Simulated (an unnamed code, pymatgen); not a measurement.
# An unknown phase: cell and symmetry from its lines

A single-phase powder gives the lines below with Co Kα (mean) X-rays, λ = 1.79026 Å. Its formula is ZnFe2As2. Its calculated density is 7.52 g/cm³.

Calculated pattern (pymatgen): kinematic powder X-ray diffraction, neutral independent atoms without anomalous dispersion, Lorentz-polarisation factor of an unpolarised beam without monochromator, no thermal factor. Listed are the 25 strongest lines between 0° and 120°.

```
 2θ (°)      I
 22.493   13.3
 28.464   10.0
 37.224   24.1
 43.367  100.0
 43.929   84.7
 53.662   86.3
 58.904    3.3
 60.529   40.1
 61.857    2.4
 64.996   21.5
 71.366   46.1
 79.333   27.3
 83.592   19.0
 83.740    1.1
 89.127   19.1
 91.067    4.8
 91.935    1.4
 95.044   12.2
 95.434   19.1
102.543    8.5
108.839   23.9
113.092    8.0
114.891    4.0
116.181    2.8
119.694   23.7
```

Q: What are the crystal system, the lattice parameters and the possible space groups?

The lines index on tetragonal axes, where 1/d² = (h² + k²)/a² + l²/c². Least squares over the listed lines gives 1/a² = 0.063564 and 1/c² = 0.011868 Å⁻².

| 2θ (°) | 1/d² obs | hkl | 1/d² calc |
| --- | --- | --- | --- |
| 22.493 | 0.04747 | 002 | 0.04747 |
| 28.464 | 0.07543 | 101 | 0.07543 |
| 37.224 | 0.12713 | 110 | 0.12713 |
| 43.367 | 0.17038 | 103 | 0.17037 |
| 43.929 | 0.17460 | 112 | 0.17460 |
| 53.662 | 0.25426 | 200 | 0.25426 |
| 58.904 | 0.30173 | 202 | 0.30173 |
| 60.529 | 0.31701 | 114 | 0.31701 |
| 61.857 | 0.32969 | 211 | 0.32969 |
| 64.996 | 0.36026 | 105 | 0.36026 |
| 71.366 | 0.42463 | 213 | 0.42463 |
| 79.333 | 0.50851 | 220 | 0.50851 |
| 83.592 | 0.55437 | 116 | 0.55437 |
| 83.740 | 0.55598 | 222 | 0.55598 |
| 89.127 | 0.61451 | 215 | 0.61451 |
| 91.067 | 0.63564 | 310 | 0.63564 |
| 91.935 | 0.64509 | 107 | 0.64509 |
| 95.044 | 0.67888 | 303 | 0.67888 |

(The table shows the first 18 lines; the rest index alike.) Cell: a = 3.9664 Å, c = 9.1794 Å; volume 144.4 Å³.

All indices obey h+k+l=2n, so the lattice is body-centred (I). The space group sets no further condition on zones or rows. Absences alone leave I4, I-4, I4/m, I422, I4mm, I-4m2, I-42m and I4/mmm; intensities must choose among them.

Z = ρV/(1.6605 M) = 7.52 × 144.4/(1.6605 × 326.94) = 2.00, so Z = 2.

The structure behind the pattern is ZnFe2As2 in I4/mmm (no. 139):

```csv
site,atom,x,y,z
4e,As,1/2,1/2,0.1303
2a,Zn,0,0,0
4d,Fe,0,1/2,1/4
```

The structure is made up (other elements in a known structure type) and was relaxed with DFT (PBEsol) in that symmetry; it need not be stable.

Wall times of the underlying runs (ZnFe2As2), all on 4 threads of Arm Neoverse V2, shared host:

| program | run | level | atoms | k-mesh | cutoff | wall time |
| --- | --- | --- | --- | --- | --- | --- |
| pymatgen | X-ray powder pattern | – | – | – | – | 1.2 s |
| unnamed code | cell relaxation | PBEsol, spin-polarised | 5 | 11×11×11 | 420 eV | 3.2 min |

[Logs are printed without paths, hosts, clocks, repeated set-up lines and the standing remarks that a program may print on its own settings, such as how far it seeks lower states.]

[A formula made up here can match a known compound.]
